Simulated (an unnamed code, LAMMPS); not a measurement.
# Energy and forces of rapidly quenched Fe77P23 (at. %) (66 atoms)

What does DFT give for rapidly quenched Fe77P23 (at. %) (66 atoms) as built?

Calculated with the unnamed code; Kohn-Sham DFT, PBE, PAW (set soft_2), plane waves.

**1. The structure**

The cell holds 66 atoms: 51 Fe and 15 P. Cell: a = 9.649 Å, b = 9.649 Å, c = 9.649 Å, α = 90.0°, β = 90.0°, γ = 90.0°. 66 atoms (51 Fe, 15 P) placed at random at 5.78 g/cm³, melted at 2200 K for 10 ps at fixed volume with the EAM Fe-P potential (Ackland et al., J. Phys.: Condens. Matter 16, S2629 (2004)). Quenched from 2200 K to 300 K at 10 K/ps and zero pressure, held 5 ps.

Limits known from the start: The quench rate of 10 K/ps is orders of magnitude faster than experiment, which tends to freeze in extra defects. The starting topology of bonds comes from the classical model, and needn't be the one that DFT or experiment would give.

**2. The classical run that made the cell**

A classical potential makes the cell.

This step: classical MD, EAM Fe-P potential (Ackland et al., J. Phys.: Condens. Matter 16, S2629 (2004)) (LAMMPS 22 Jul 2025 - Update 4).

in.lmp reads:

```
# melt-quench of Fe51P15
units metal
atom_style atomic
boundary p p p
region box block 0 9.8358 0 9.8358 0 9.8358
create_box 2 box
mass 1 55.8450   # Fe
mass 2 30.9738   # P
create_atoms 1 random 51 316546 NULL overlap 1.75 maxtry 2000
create_atoms 2 random 15 316553 NULL overlap 1.75 maxtry 2000
pair_style eam/fs
pair_coeff * * FeP_mm.eam.fs Fe P
neigh_modify delay 0 every 1 check yes
thermo_style custom step time temp pe press density
thermo_modify norm yes
timestep 0.002
thermo 100
min_style cg
minimize 1e-4 1e-4 200 2000
reset_timestep 0
velocity all create 2200 316547 mom yes dist gaussian
fix lim all nve/limit 0.05
fix lan all langevin 2200 2200 0.2 316548 zero yes
thermo 500
run 1000 post no
unfix lim
unfix lan
thermo 833
fix md all nvt temp 2200 2200 0.2
run 5000 post no
unfix md
thermo 9500
fix md all npt temp 2200 300 0.2 iso 0 0 2
run 95000 post no
unfix md
thermo 1250
fix md all npt temp 300 300 0.2 iso 0 0 2
run 2500 post no
unfix md
write_dump all custom glass.dump id type xs ys zs modify sort id
```

Launch:

```bash
lmp -in in.lmp -log none -nocite
```

Numbers of over 12 decimals in the logs are rounded to 6 here.

The program printed:

```text
LAMMPS (22 Jul 2025 - Update 4)
Created orthogonal box = (0 0 0) to (9.8358 9.8358 9.8358)
Created 51 atoms
Created 15 atoms
   Step          Time           Temp          PotEng         Press         Density
         0   0              0             -1.3264533      555104.36      5.7813374
        64   0.128          0             -3.3081633     -55330.045      5.7813374
Minimization stats:
  Stopping criterion = energy tolerance
  Energy initial, next-to-last, final =
     -1.32645329771605  -3.30784029584543  -3.30816334718944
  Force two-norm initial, final = 93.048363 0.67083092
  Iterations, force evaluations = 64 90
   Step          Time           Temp          PotEng         Press         Density
         0   0              2200          -3.3081633     -34581.354      5.7813374
       500   1              1966.1173     -3.0430889      30443.834      5.7813374
      1000   2              2255.0739     -3.0992421      24791.342      5.7813374
   Step          Time           Temp          PotEng         Press         Density
      1000   2              2255.0739     -3.0992421      24791.342      5.7813374
      1666   3.332          2106.4056     -3.0528312      26704.34       5.7813374
      2499   4.998          2978.0373     -3.0604536      50921.506      5.7813374
      3332   6.664          2104.6796     -3.0629239      55788.254      5.7813374
      4165   8.33           2492.1577     -3.1179196      25237.838      5.7813374
      4998   9.996          2355.9431     -3.0577465      45185.921      5.7813374
      5831   11.662         2198.3603     -2.9912667      57806.663      5.7813374
[... 1 line left out ...]
   Step          Time           Temp          PotEng         Press         Density
[... 12 lines left out ...]
   Step          Time           Temp          PotEng         Press         Density
    101000   202            356.88822     -3.444718      -5197.959       6.1109712
    101250   202.5          236.32138     -3.4443187      3031.9097      6.1688443
    102500   205            328.24189     -3.4467589      11831.614      6.1919245
    103500   207            315.65038     -3.4372092      3332.5294      6.1234025
```

**3. Plane-wave single point**

The electrons are solved once, with the atoms held.

input.yaml reads:

```yaml
crystal:
  lattice:
    - [9.64913, 0.0, 0.0]
    - [0.0, 9.64913, 0.0]
    - [0.0, 0.0, 9.64913]
  atoms:
    - { symbol: Fe, position: [0.49642, 0.01709, 0.87175], spin: 2.2 }
    - { symbol: Fe, position: [0.08297, 0.8275, 0.52258], spin: 2.2 }
    - { symbol: Fe, position: [0.04433, 0.38487, 0.78639], spin: 2.2 }
    - { symbol: Fe, position: [0.32277, 0.69702, 0.66821], spin: 2.2 }
    - { symbol: Fe, position: [0.65044, 0.66624, 0.67167], spin: 2.2 }
    - { symbol: Fe, position: [0.13552, 0.10219, 0.5293], spin: 2.2 }
    - { symbol: Fe, position: [0.72869, 0.95854, 0.23868], spin: 2.2 }
    - { symbol: Fe, position: [0.50277, 0.98061, 0.3342], spin: 2.2 }
    - { symbol: Fe, position: [0.87109, 0.48987, 0.64668], spin: 2.2 }
    - { symbol: Fe, position: [0.05679, 0.79115, 0.78751], spin: 2.2 }
    - { symbol: Fe, position: [0.6789, 0.38551, 0.58574], spin: 2.2 }
    - { symbol: Fe, position: [0.65458, 0.61948, 0.97887], spin: 2.2 }
    - { symbol: Fe, position: [0.84554, 0.36904, 0.38042], spin: 2.2 }
    - { symbol: Fe, position: [0.67152, 0.136, 0.44583], spin: 2.2 }
    - { symbol: Fe, position: [0.25209, 0.30262, 0.3672], spin: 2.2 }
    - { symbol: Fe, position: [0.99494, 0.60095, 0.4157], spin: 2.2 }
    - { symbol: Fe, position: [0.73104, 0.84033, 0.82905], spin: 2.2 }
    - { symbol: Fe, position: [0.99773, 0.97068, 0.17347], spin: 2.2 }
    - { symbol: Fe, position: [0.5214, 0.93234, 0.62756], spin: 2.2 }
    - { symbol: Fe, position: [0.56209, 0.85739, 0.05236], spin: 2.2 }
    - { symbol: Fe, position: [0.97948, 0.9934, 0.69289], spin: 2.2 }
    - { symbol: Fe, position: [0.29143, 0.41783, 0.63774], spin: 2.2 }
    - { symbol: Fe, position: [0.70504, 0.86441, 0.46369], spin: 2.2 }
    - { symbol: Fe, position: [0.25498, 0.59315, 0.44204], spin: 2.2 }
    - { symbol: Fe, position: [0.80282, 0.80576, 0.05844], spin: 2.2 }
    - { symbol: Fe, position: [0.1511, 0.1747, 0.76258], spin: 2.2 }
    - { symbol: Fe, position: [0.90578, 0.23444, 0.60107], spin: 2.2 }
    - { symbol: Fe, position: [0.71722, 0.5826, 0.43912], spin: 2.2 }
    - { symbol: Fe, position: [0.36914, 0.1361, 0.52293], spin: 2.2 }
    - { symbol: Fe, position: [0.26497, 0.94095, 0.73209], spin: 2.2 }
    - { symbol: Fe, position: [0.19605, 0.58231, 0.86451], spin: 2.2 }
    - { symbol: Fe, position: [0.74545, 0.05964, 0.00392], spin: 2.2 }
    - { symbol: Fe, position: [0.90334, 0.02162, 0.44418], spin: 2.2 }
    - { symbol: Fe, position: [0.73316, 0.05437, 0.69388], spin: 2.2 }
    - { symbol: Fe, position: [0.32153, 0.89638, 0.48885], spin: 2.2 }
    - { symbol: Fe, position: [0.03364, 0.20858, 0.33885], spin: 2.2 }
    - { symbol: Fe, position: [0.63919, 0.7213, 0.2405], spin: 2.2 }
    - { symbol: Fe, position: [0.30645, 0.81423, 0.96371], spin: 2.2 }
    - { symbol: Fe, position: [0.49537, 0.77912, 0.82329], spin: 2.2 }
    - { symbol: Fe, position: [0.48971, 0.73314, 0.45573], spin: 2.2 }
    - { symbol: Fe, position: [0.84894, 0.59018, 0.15475], spin: 2.2 }
    - { symbol: Fe, position: [0.86557, 0.7542, 0.60862], spin: 2.2 }
    - { symbol: Fe, position: [0.05881, 0.7488, 0.04933], spin: 2.2 }
    - { symbol: Fe, position: [0.37288, 0.78183, 0.23318], spin: 2.2 }
    - { symbol: Fe, position: [0.89663, 0.62713, 0.85819], spin: 2.2 }
    - { symbol: Fe, position: [0.89593, 0.78909, 0.3196], spin: 2.2 }
    - { symbol: Fe, position: [0.45262, 0.52582, 0.80469], spin: 2.2 }
    - { symbol: Fe, position: [0.07764, 0.37574, 0.52442], spin: 2.2 }
    - { symbol: Fe, position: [0.4143, 0.60823, 0.05148], spin: 2.2 }
    - { symbol: Fe, position: [0.19683, 0.00316, 0.31291], spin: 2.2 }
    - { symbol: Fe, position: [0.08053, 0.59739, 0.64783], spin: 2.2 }
    - { symbol: P, position: [0.53882, 0.17823, 0.6785] }
    - { symbol: P, position: [0.02755, 0.49441, 0.03701] }
    - { symbol: P, position: [0.15485, 0.77013, 0.28804] }
    - { symbol: P, position: [0.3771, 0.9942, 0.13208] }
    - { symbol: P, position: [0.30295, 0.49575, 0.22288] }
    - { symbol: P, position: [0.8958, 0.18512, 0.84787] }
    - { symbol: P, position: [0.28178, 0.3356, 0.85675] }
    - { symbol: P, position: [0.12015, 0.96518, 0.91223] }
    - { symbol: P, position: [0.47092, 0.24077, 0.33189] }
    - { symbol: P, position: [0.56238, 0.21845, 0.00407] }
    - { symbol: P, position: [0.48574, 0.52336, 0.54364] }
    - { symbol: P, position: [0.64643, 0.49125, 0.2088] }
    - { symbol: P, position: [0.81562, 0.1734, 0.22915] }
    - { symbol: P, position: [0.69956, 0.45523, 0.83031] }
    - { symbol: P, position: [0.13682, 0.20046, 0.14323] }
magnetization:
  spin_polarized: true
kpoints:
  mp_grid: { grid: [2, 2, 2] }
hamiltonian:
  xc: pbe
scf:
  occupations: { method: methfessel_paxton, width: 0.15 }
  lower_state_search: "off"
output:
  forces: true
  stress: true
  populations: true
  dos:
    method: { smearing: { sigma: 0.1 } }
    de: 0.1
    projected: { site_lists: { Fe: [Fe], P: [P] } }
  eigenvalues: true
  write_density: true
  write_potential: true
  volumetric_format: npy
```

Launch:

```bash
dft run input.yaml --threads 8 --pin off --max-ram 15872MiB --backend cpu --events-out ev --progress --plain --runs-dir out
```

The program printed:

```text
Engine: dft, x86_64-unknown-linux-gnu
Pseudopotentials: kind: paw
Pseudopotential: Fe, paw, valence charge 16, recommended cutoff 420 eV (normal), Fe.paw
Pseudopotential: P, paw, valence charge 5, recommended cutoff 420 eV (normal), P.paw
Functional definition: PBE
  parameter kappa = 0.804
  parameter beta = 0.066725
  exchange = pbe_x(kappa = kappa, mu = beta*pi^2/3)
  correlation = pbe_c(beta = beta)
Crystal: 66 atoms, lattice volume = 898.389 Å³
Basis set: ecut = 420 eV, 17461 PW (Γ), exchange–correlation on 144×144×144 points (8 copies of the dense FFT grid, shifted against one another)
Bands: 602, of which v1, the nominal top of the filled ones, is band 446 counted from 1 (445 counted from 0)
Symmetry: 1 space group operations
Space group: P1 (ITA 1), of the structure as read, at distance tolerance 9.6e-5 Å
Magnetic group: BNS 1.1 (UNI 1), of the structure as read, at distance tolerance 9.6e-5 Å
k-points: 8
Non-local potential: Fe, projectors of the file, l = 0: 3, l = 1: 2, l = 2: 3, l = 3: 1
Non-local potential: P, projectors of the file, l = 0: 2, l = 1: 2, l = 2: 2
PAW form: soft (Blöchl's): semilocal exchange-correlation on the pseudo side does not see the compensation charge
PAW one-centre angular grid: Fe, 590 points (default); XC on 64 Gauss nodes
PAW one-centre angular grid: P, 110 points (default); XC on 64 Gauss nodes
Initial density: superposition of atomic densities (chi_scale 0.1, normalization cell)
Starting moments: Σ|m| = 112.2 μB on 51 of 66 sites
Initial wavefunctions: pseudopotential atomic-orbital guess
Functional: x = pbe(κ = 0.804, μ = 0.219515), c = pbe(β = 0.066725)
SCF iter   1: F=—  HF=-239854.266099 eV  |F-HF|=—  |Δ(HF+E_count)|=         —  Δρ=6.82e-2 (↑3.76e-2 ↓6.82e-2)  dr2=4.66e2  dr2_m=6.26e0  M=100.901 μB ∫|m|=105.420 μB  β_m=0.30  ethr=3.10e-3  ⟨swp⟩=5.9  Hψ=35321  notcnv=0  defer=63
preconditioner: auto → Kerker (q_TF=auto, 2.725 Å⁻¹)  [metal: Δε(μ)=0.002 eV  Ē_g=6.594 eV  σ=0.150 eV  W_gap=0.01  n_scr=304 (ndim 8)  ℏωp=27.2 eV  f_vac=0.009  D(μ)=68.24/eV (n_scr^D=750)]
spin=Collinear: Kerker preconditioning applied to the charge; magnetization (m = ρ↑ − ρ↓) channel mixes plain (no charge-response kernel on spin).
SCF iter   2: F=—  HF=-239851.082534 eV  |F-HF|=—  |Δ(HF+E_count)|=    3.18e0  S|Δr|=    0.00e0  Δρ=9.84e-2 (↑8.00e-2 ↓9.84e-2)  dr2=2.92e2  dr2_m=7.44e0  M=90.555 μB ∫|m|=95.639 μB  β_m=0.30  ethr=3.10e-3  ⟨swp⟩=3.0  Hψ=16851  notcnv=0  defer=1453
SCF iter   3: F=—  HF=-239847.159739 eV  |F-HF|=—  |Δ(HF+E_count)|=    3.92e0  S|Δr|=    0.00e0  Δρ=8.40e-2 (↑5.02e-2 ↓8.40e-2)  dr2=3.96e2  dr2_m=4.33e0  M=99.757 μB ∫|m|=105.790 μB  β_m=0.30  ethr=3.10e-3  ⟨swp⟩=3.0  Hψ=19228  notcnv=0  defer=1435
SCF iter   4: F=—  HF=-239834.153801 eV  |F-HF|=—  |Δ(HF+E_count)|=    1.30e1  S|Δr|=    0.00e0  Δρ=4.75e-2 (↑2.87e-2 ↓4.75e-2)  dr2=8.26e1  dr2_m=3.10e0  M=101.736 μB ∫|m|=108.275 μB  β_m=0.30  ethr=3.10e-3  ⟨swp⟩=3.2  Hψ=26081  notcnv=0  defer=1435
SCF iter   5: F=—  HF=-239833.366472 eV  |F-HF|=—  |Δ(HF+E_count)|=   7.87e-1  S|Δr|=    0.00e0  Δρ=4.50e-2 (↑3.89e-2 ↓4.50e-2)  dr2=7.56e1  dr2_m=1.71e0  M=101.258 μB ∫|m|=108.117 μB  β_m=0.30  ethr=3.10e-3  ⟨swp⟩=3.1  Hψ=20260  notcnv=0  defer=1426
SCF iter   6: F=—  HF=-239831.286043 eV  |F-HF|=—  |Δ(HF+E_count)|=    2.08e0  S|Δr|=    0.00e0  Δρ=2.30e-2 (↑1.86e-2 ↓2.30e-2)  dr2=1.11e1  dr2_m=1.86e0  M=103.836 μB ∫|m|=111.099 μB  β_m=0.30  ethr=3.10e-3  ⟨swp⟩=3.2  Hψ=22507  notcnv=0  defer=1418
SCF iter   7: F=—  HF=-239831.274932 eV  |F-HF|=—  |Δ(HF+E_count)|=   1.11e-2  S|Δr|=    0.00e0  Δρ=1.67e-2 (↑1.54e-2 ↓1.67e-2)  dr2=4.39e0  dr2_m=1.45e0  M=104.805 μB ∫|m|=112.528 μB  β_m=0.30  ethr=1.25e-3  ⟨swp⟩=2.8  Hψ=9151  notcnv=0  defer=1418
SCF iter   8: F=—  HF=-239831.240733 eV  |F-HF|=—  |Δ(HF+E_count)|=   3.42e-2  S|Δr|=    0.00e0  Δρ=1.60e-2 (↑1.60e-2 ↓1.59e-2)  dr2=7.05e0  dr2_m=1.04e0  M=105.382 μB ∫|m|=113.471 μB  β_m=0.30  ethr=4.93e-4  ⟨swp⟩=2.4  Hψ=14236  notcnv=0  defer=1417
SCF iter   9: F=—  HF=-239831.177999 eV  |F-HF|=—  |Δ(HF+E_count)|=   6.27e-2  S|Δr|=    0.00e0  Δρ=1.14e-2 (↑1.12e-2 ↓1.14e-2)  dr2=1.15e0  dr2_m=9.18e-1  M=106.298 μB ∫|m|=114.637 μB  β_m=0.30  ethr=4.93e-4  ⟨swp⟩=2.5  Hψ=10128  notcnv=0  defer=1413
SCF iter  10: F=—  HF=-239831.253813 eV  |F-HF|=—  |Δ(HF+E_count)|=   7.58e-2  S|Δr|=    0.00e0  Δρ=1.00e-2 (↑1.00e-2 ↓9.24e-3)  dr2=4.97e-1  dr2_m=6.91e-1  M=106.860 μB ∫|m|=115.403 μB  β_m=0.30  ethr=1.29e-4  ⟨swp⟩=1.2  Hψ=8793  notcnv=0  defer=1414
[...]
spin-set hold released at iteration 13 (site moments contracting): the magnetisation degrees of freedom join the quasi-Newton model from the next iteration; the mixer history was flushed
[...]
SCF iter  32: F=—  HF=-239831.546851 eV  |F-HF|=—  |Δ(HF+E_count)|=   1.99e-8  S|Δr|=    0.00e0  Δρ=1.57e-5 (↑1.57e-5 ↓1.16e-5)  dr2=5.03e-6  dr2_m=8.22e-7  M=111.159 μB ∫|m|=120.847 μB  β_m=0.44  ethr=1.09e-9  ⟨swp⟩=2.0  Hψ=8664  notcnv=0  defer=1412
SCF iter  33: F=—  HF=-239831.546852 eV  |F-HF|=—  |Δ(HF+E_count)|=   4.71e-7  S|Δr|=    0.00e0  Δρ=2.04e-5 (↑1.10e-5 ↓2.04e-5)  dr2=9.26e-6  dr2_m=6.49e-7  M=111.159 μB ∫|m|=120.848 μB  β_m=0.43  ethr=5.65e-10  ⟨swp⟩=2.0  Hψ=10291  notcnv=0  defer=1412
SCF iter  34: F=—  HF=-239831.546852 eV  |F-HF|=—  |Δ(HF+E_count)|=   3.47e-7  S|Δr|=    0.00e0  Δρ=1.91e-5 (↑1.41e-5 ↓1.91e-5)  dr2=1.03e-5  dr2_m=4.49e-7  M=111.160 μB ∫|m|=120.848 μB  β_m=0.33  ethr=5.65e-10  ⟨swp⟩=2.0  Hψ=11040  notcnv=0  defer=1412
SCF iter  35: F=—  HF=-239831.546852 eV  |F-HF|=—  |Δ(HF+E_count)|=   2.66e-7  S|Δr|=    0.00e0  Δρ=1.04e-5 (↑6.98e-6 ↓1.04e-5)  dr2=2.77e-6  dr2_m=2.18e-7  M=111.160 μB ∫|m|=120.849 μB  β_m=0.33  ethr=5.65e-10  ⟨swp⟩=2.0  Hψ=10531  notcnv=0  defer=1412
SCF iter  36: F=—  HF=-239831.546852 eV  |F-HF|=—  |Δ(HF+E_count)|=   1.71e-8  S|Δr|=    0.00e0  Δρ=7.25e-6 (↑5.92e-6 ↓7.25e-6)  dr2=1.27e-6  dr2_m=1.28e-7  M=111.161 μB ∫|m|=120.849 μB  β_m=0.34  ethr=3.10e-10  ⟨swp⟩=1.7  Hψ=8365  notcnv=0  defer=1412
SCF iter  37: F=—  HF=-239831.546852 eV  |F-HF|=—  |Δ(HF+E_count)|=   9.31e-9  S|Δr|=    0.00e0  Δρ=5.05e-6 (↑3.59e-6 ↓5.05e-6)  dr2=4.16e-7  dr2_m=8.40e-8  M=111.161 μB ∫|m|=120.850 μB  β_m=0.45  ethr=1.43e-10  ⟨swp⟩=1.9  Hψ=8732  notcnv=0  defer=1412
SCF iter  38: F=—  HF=-239831.546852 eV  |F-HF|=—  |Δ(HF+E_count)|=   7.92e-8  S|Δr|=    0.00e0  Δρ=7.35e-6 (↑3.31e-6 ↓7.35e-6)  dr2=1.13e-6  dr2_m=6.66e-8  M=111.161 μB ∫|m|=120.850 μB  β_m=0.45  ethr=4.67e-11  ⟨swp⟩=2.0  Hψ=10971  notcnv=0  defer=1412
SCF iter  39: F=—  HF=-239831.546852 eV  |F-HF|=—  |Δ(HF+E_count)|=   7.19e-8  S|Δr|=    0.00e0  Δρ=8.09e-6 (↑8.09e-6 ↓7.31e-6)  dr2=2.32e-6  dr2_m=5.14e-8  M=111.162 μB ∫|m|=120.850 μB  β_m=0.34  ethr=4.67e-11  ⟨swp⟩=2.1  Hψ=15033  notcnv=0  defer=1412
SCF iter  40: F=—  HF=-239831.546852 eV  |F-HF|=—  |Δ(HF+E_count)|=   3.10e-8  S|Δr|=    0.00e0  Δρ=6.67e-6 (↑4.41e-6 ↓6.67e-6)  dr2=1.25e-6  dr2_m=5.51e-8  M=111.162 μB ∫|m|=120.850 μB  β_m=0.27  ethr=4.67e-11  ⟨swp⟩=2.0  Hψ=13047  notcnv=0  defer=1412
SCF iter  41: F=-239831.546852 eV  HF=-239831.546852 eV  |F-HF|=6.54e-8  |Δ(HF+E_count)|=   3.37e-8  S|Δr|=    0.00e0  Δρ=2.31e-6 (↑1.23e-6 ↓2.31e-6)  dr2=7.05e-8  dr2_m=1.67e-8  M=111.162 μB ∫|m|=120.851 μB  ethr=1.12e-11  ⟨swp⟩=14.3  Hψ=69484  notcnv=0
SCF 1 converged in 41 iterations: F = -239831.546852 eV  dr2 = 7.05e-8
  greatest PAW one-centre occupation: 1.003 electrons in one spin orbital (limit 2), on the Fe atom at site 17 (counted from 0), in its partial waves of l = 1
this state was not tested for a lower state beside it, because cold or Methfessel-Paxton smearing, or corrected tetrahedra, fill the levels in a way that the test cannot read (fill_not_monotonic; see scf.lower_state_search)
SCF converged after 41 iterations
Magnetization: 111.1621 μB (501.0810 up, 389.9190 down)
Absolute magnetization: 120.8648 μB (∫|ρ↑−ρ↓|, with the PAW one-centre terms)
Spin contamination: 3.0257 ħ² per cell (⟨S²⟩ above its minimum at these occupations)
Per-site moments (μB) at R_I (Å): [(2.328109, 0.966633), (2.328103, 0.975275), (2.156814, 0.943064), (2.447686, 0.979671), (2.242255, 0.958519), (2.216518, [...]
Free energy (F): -239831.546852 eV
Harris-Foulkes:  -239831.546852 eV  (|F-HF|=6.54e-8)
Internal energy: -239831.555310 eV  (E = F + TS)
E sigma→0 (E₀):  -239831.548967 eV
Entropy (-TS):   0.008458 eV (0.128 meV/atom)
Fermi energy:    14.209283 eV
Step filling:    the computed levels leave a gap of 0.0003 eV = 0.0 smearing widths at the electron count; against every level under it full and every level over it empty, smearing changes F+E_penalty+E_count by -2.343 meV and its σ→0 estimate by -4.457 meV
--- Per-component energies (eV) ---
  E_band       = -13847.287758
  E_kinetic    = 18900.828489
  E_local      = -183337.306768  (includes V_loc(G=0)·N_el)
  E_nonlocal   = 11695.283319
  E_hartree    = 81459.272626
  E_xc         = -6906.787883
  E_vxc        = -8616.859459  (∫ρ·V_xc dr)
  E_paw        = -78252.997504  (= ΣΔE_a)
  E_vpaw       = -15407.834244  (= ΣTr[D̂ρ^β])
  E_aug_tail   = 0.044050  (compensation charges beyond the density's cutoff)
  E_ewald      = -83389.891637
  E_smearing   = 0.008458  (= −TS)
  E_closure    = -0.000000  (closes the sum)
  Σ components = -239831.546852   (vs F -239831.546852, Δ=0.00e0)
--- Forces (eV/Å), atoms counted from 1 ---
  atom   1  Fe     0.38453611     1.80627741     0.58919299
  atom   2  Fe     0.77387437     0.30884912     0.07555111
  atom   3  Fe    -0.43652663     0.30711596     1.46897670
  atom   4  Fe    -0.21090282     0.37147897    -0.02260361
  atom   5  Fe    -0.44120007    -0.95885999     0.09346639
  atom   6  Fe     0.43060081     0.09309004     0.32236996
  atom   7  Fe    -0.05428167     1.11463365    -0.33926438
  atom   8  Fe    -0.05579178    -0.12296723    -0.31155855
  atom   9  Fe    -0.32663575     0.34922940    -0.57498344
  atom  10  Fe     0.66133455    -0.73244816     0.45592483
  atom  11  Fe    -2.08572599    -1.44120400     0.81088915
  atom  12  Fe    -0.37001607    -0.09361583    -0.10632338
  atom  13  Fe    -0.17954688     0.15088110    -0.36157695
  atom  14  Fe    -0.46843131     0.66073422     0.02001191
[...]
atom  65  P      0.10932836     0.13029711    -1.13138210
  atom  66  P      0.48162641    -0.51716776     0.77649442
  max |Σ_I F_I| component: 4.83e-5 eV/Å
--- Stress (GPa, compression-positive) ---
       -2.512916      -0.084141       0.825258
       -0.084141      -4.015449       0.857822
        0.825258       0.857821      -6.276235
  P = ⅓ Tr σ = -4.2682 GPa (-42.682 kbar)
--- Band table (eV; the first three rows and the last of 16) ---
  k-point 0 ↑: bands = ["-74.2526", "-74.1935", "-74.1763", "-74.1379", [... 586 levels ...], "22.1670", "22.1778", "22.3398", "22.3452", "22.3826", "22.4585", "22.5256", "22.6176", "22.7391", "22.7758", "22.8305", "22.9166"]
[...]
--- Löwdin populations: 66 sites ---
  site symbol       q [e]    m [muB]
     0     Fe     15.5996     2.3934
     1     Fe     15.7294     2.3807
     2     Fe     15.6317     2.2262
[...]
65      P      5.1965    -0.2909
  spilling = 0.012214 (of n_electrons = 891.000000)
```

The job ended after 3.6 min (8 threads of Intel Xeon 6975P-C (Granite Rapids), shared host; peak memory 11 GiB; 28 min of CPU time).

The program notes that it cut back its work space to fit the memory limit and the stability of the SCF solution was not settled.

Numbers from this run:

```
free energy                             : -239831.5469 eV
free energy per atom                    : -3633.8113 eV/atom
SCF cycles                              : 41
pressure                                : -4.268 GPa
r.m.s. force component                  : 0.6153 eV/Å
longest force                           : 2.662 eV/Å
Fermi energy                            : 14.21 eV
levels partly filled by over 2 per cent : 118
total moment                            : 111.2 μB
absolute moment                         : 120.9 μB
spilling of the projection              : 0.01221
```

(Continued in part 2 of 2.)

[Logs are printed without paths, hosts, clocks, repeated set-up lines and the standing remarks that a program may print on its own settings, such as how far it seeks lower states.]

[Hosts, paths, dates, database ids (printed as entryN), source tags and the programs' standing remarks are cut or masked in the printed files.]
